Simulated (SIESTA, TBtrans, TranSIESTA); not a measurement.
## Transport through Ni(111) with the stacking steps - -

A study of how the conductance of Ni(111) with the stacking steps - - changes with the level of theory. The current runs along the third cell vector; the first and last atoms are layers of the leads.

Program: SIESTA 5.4.2, TranSIESTA 5.4.2 and TBtrans 5.4.2. Level of theory: PBE, numerical atomic orbitals (DZP), PseudoDojo norm-conserving files converted to PSML; other levels are named step by step, in the first sound run; inputs show where later runs differ. Results are calculated unless marked as measured.

## (1) The starting structure

The cell holds 22 atoms: 22 Ni. Its edges and angles: a = 2.489 Å, b = 2.489 Å, c = 44.710 Å, α = 90.0°, β = 90.0°, γ = 60.0°. Regions: left electrode layer, 6 atoms (6 Ni); scattering region, 10 atoms (10 Ni); right electrode layer, 6 atoms (6 Ni). The structure's axis is c.

Structure file:

```xyz
22
Lattice="2.4890 0.0000 0.0000 1.2445 2.1556 0.0000 0.0000 0.0000 44.7100" Properties=species:S:1:pos:R:3 pbc="T T T"
Ni    0.0000    0.0000    1.0161
Ni    1.2445    0.7185    3.0484
Ni    2.4890    1.4370    5.0807
Ni    0.0000    0.0000    7.1130
Ni    1.2445    0.7185    9.1452
Ni    2.4890    1.4370   11.1775
Ni    0.0000    0.0000   13.2098
Ni    1.2445    0.7185   15.2420
Ni    2.4890    1.4370   17.2743
Ni    1.2445    0.7185   19.3066
Ni    0.0000    0.0000   21.3389
Ni    1.2445    0.7185   23.3711
Ni    2.4890    1.4370   25.4034
Ni    0.0000    0.0000   27.4357
Ni    1.2445    0.7185   29.4680
Ni    2.4890    1.4370   31.5002
Ni    0.0000    0.0000   33.5325
Ni    1.2445    0.7185   35.5648
Ni    2.4890    1.4370   37.5970
Ni    0.0000    0.0000   39.6293
Ni    1.2445    0.7185   41.6616
Ni    2.4890    1.4370   43.6939
```

## (2) One principal layer of the lead

First the electrode alone: a periodic run of one principal layer, saved for the self-energies. Its Fermi level is the reference for all that follows.

ELEC.fdf reads:

```
SystemLabel ELEC
NumberOfAtoms 6
NumberOfSpecies 1
%block ChemicalSpeciesLabel
  1 28 Ni
%endblock ChemicalSpeciesLabel
LatticeConstant 1.0 Ang
%block LatticeVectors
  2.489016 0.000000 0.000000
  1.244508 2.155551 0.000000
  0.000000 0.000000 12.193638
%endblock LatticeVectors
AtomicCoordinatesFormat Ang
%block AtomicCoordinatesAndAtomicSpecies
  0.000000 0.000000 1.016136 1
  1.244508 0.718517 3.048409 1
  2.489016 1.437034 5.080682 1
  0.000000 0.000000 7.112955 1
  1.244508 0.718517 9.145228 1
  2.489016 1.437034 11.177501 1
%endblock AtomicCoordinatesAndAtomicSpecies
%block DM.InitSpin
  1 0.70
  2 0.70
  3 0.70
  4 0.70
  5 0.70
  6 0.70
%endblock DM.InitSpin
XC.Functional GGA
XC.Authors PBE
PAO.BasisSize DZP
PAO.EnergyShift 0.01 Ry
PAO.SplitNorm 0.15
Mesh.Cutoff 300 Ry
ElectronicTemperature 300 K
Spin polarized
MaxSCFIterations 200
SCF.MustConverge true
SCF.DM.Tolerance 0.0001
SCF.H.Tolerance 0.001 eV
SCF.Mixer.Method Pulay
SCF.Mixer.Weight 0.05
SCF.Mixer.History 10
WriteMullikenPop 1
%block kgrid.MonkhorstPack
  10 0 0 0.0
  0 10 0 0.0
  0 0 8 0.0
%endblock kgrid.MonkhorstPack
Diag.ParallelOverK true
TS.HS.Save true
TS.DE.Save true
```

Started as:

```console
$ OMP_NUM_THREADS=1 mpirun -n 8 siesta ELEC.fdf > dzp.lead.out
```

What it wrote:

```text
[set-up: chosen lines alone; mixer, timer, moment and ruler lines and repeats of a warning are left out throughout]
                           *  WELCOME TO SIESTA  *
reinit: Reading from file ELEC.fdf
reinit: System Label: ELEC
Semicore shell(s) with  8 electrons included in the valence for Ni
%block PAO.Basis                 # Define Basis set
# WARNING: This information might be incomplete!
Ni                    5                    # Species label, number of l-shells
 n=3   0   1                         # n, l, Nzeta
   2.208
   1.000
 n=4   0   2                         # n, l, Nzeta
   6.167      4.453
   1.000      1.000
 n=3   1   1                         # n, l, Nzeta
   2.442
   1.000
 n=4   1   1                         # n, l, Nzeta
   6.167
   1.000
 n=3   2   2                         # n, l, Nzeta
   3.774      2.322
   1.000      1.000
%endblock PAO.Basis
siesta: System type = bulk
initatomlists: Number of atoms, orbitals, and projectors:      6   114   108
redata: Spin configuration                          = collinear
redata: Mesh Cutoff                                 =   300.0000 Ry
redata: Max. number of SCF Iter                     =      200
Total number of electrons:   108.000000
siesta: k-grid: Number of k-points = 449
Attempting to read DM from file... Failed...
InitMesh: MESH = 24 x 24 x 128 = 73728
InitMesh: Mesh cutoff (required, used) =   300.000   304.548 Ry
[...]
iscf     Eharris(eV)        E_KS(eV)     FreeEng(eV)     dDmax    Ef(eV) dHmax(eV)
   scf:    1   -27324.730783   -27365.051158   -27365.072495  0.735784 -0.935571 13.517261
   scf:    2   -27377.979139   -27371.724708   -27371.746431  0.105620 -1.374324 11.348470
   scf:    3   -27391.198028   -27387.161372   -27387.187017  0.440985 -3.643233  0.229629
   scf:    4   -27387.175530   -27387.174292   -27387.199496  0.014086 -3.572361  0.379169
   scf:    5   -27387.222342   -27387.198037   -27387.222267  0.027364 -3.573180  0.052376
   scf:    6   -27387.198123   -27387.198149   -27387.222235  0.003064 -3.564340  0.082584
   scf:    7   -27387.202215   -27387.200147   -27387.223770  0.004161 -3.568168  0.040435
   scf:    8   -27387.200877   -27387.200511   -27387.223995  0.001436 -3.569666  0.023351
   scf:    9   -27387.200673   -27387.200594   -27387.224044  0.000418 -3.569527  0.033887
   scf:   10   -27387.201306   -27387.200936   -27387.224192  0.002377 -3.568435  0.006625
mix: Pulay -- inversion failed, > SVD [rank/size] 8 / 9
   scf:   11   -27387.200942   -27387.200940   -27387.224194  0.000118 -3.567691  0.003238
   scf:   12   -27387.200986   -27387.200963   -27387.224196  0.000313 -3.565104  0.001430
   scf:   13   -27387.200962   -27387.200962   -27387.224196  0.000008 -3.565230  0.001042
   scf:   14   -27387.200965   -27387.200964   -27387.224196  0.000033 -3.565244  0.000300
SCF Convergence by DM+H criterion
max |DM_out - DM_in|         :     0.0000334387
max |H_out - H_in|      (eV) :     0.0002997048
SCF cycle converged after 14 iterations
[...]
siesta: E_KS(eV) =           -27387.2010
[...]
Max    0.001559    constrained
[...]
siesta: Final energy (eV):
siesta:  Band Struct. =   -4056.748630
siesta:       Kinetic =   12938.394474
siesta:       Hartree =    7640.354114
siesta:         Edftu =       0.000000
siesta:       Eso     =       0.000000
siesta:    Ext. field =       0.000000
siesta:         Exch. =   -3319.938995
siesta:         Corr. =    -180.632833
siesta:     Bulk bias =       0.000000
siesta:   Exch.-corr. =   -3500.571829
siesta:  Ion-electron =  -28648.585752
siesta:       Ion-ion =  -15816.791971
siesta:       Ekinion =       0.000000
siesta: D3 dispersion =       0.000000
siesta:         Total =  -27387.200964
siesta:         Fermi =      -3.565244
[...]
WARNING: BASIS_ENTHALPY and BASIS_HARRIS_ENTHALPY files are deprecated. They will be removed in future releases.
[...]
Mulliken Atomic Populations:
Atom #   charge [q] valence [e]      Sz [e]  Species
     1     0.000006   17.999994    0.695874  Ni
     2    -0.000012   18.000012    0.695841  Ni
     3     0.000006   17.999994    0.695874  Ni
     4     0.000006   17.999994    0.695874  Ni
     5    -0.000012   18.000012    0.695840  Ni
     6     0.000006   17.999994    0.695874  Ni
-------------------------------------------
 Total     0.000000                4.175178
[...]
Job completed
Job completed
```

The job ended after 36 s (8 MPI ranks of Arm Neoverse N1, shared host; peak memory 1.3 GiB).

Numbers from this step:

* free energy: -27387.2242 eV
* Fermi energy: -3.565 eV
* orbitals: 114
* largest coupling past the next principal layer: 0 eV

SIESTA lists orbital radii in bohr. The longest on the lead's atoms, 6.17 bohr, is 3.26 Å, so two such orbitals overlap up to 6.53 Å; the nearest atoms of layers two apart are 14.30 Å apart. The projectors of the pseudopotentials let the Hamiltonian reach a little farther than the overlap.

The open system couples each principal layer to its neighbours alone. The stored Hamiltonian has no element past the next layer.

[end of part 1 of 5]

[Logs are printed without paths, hosts, clocks, repeated set-up lines and the standing remarks that a program may print on its own settings, such as how far it seeks lower states.]

[Hosts, paths, dates, database ids (printed as entryN), source tags and the programs' standing remarks are cut or masked in the printed files.]

[The hand estimate by Mott's formula is printed only where it lies within 25 % of the full integral.]
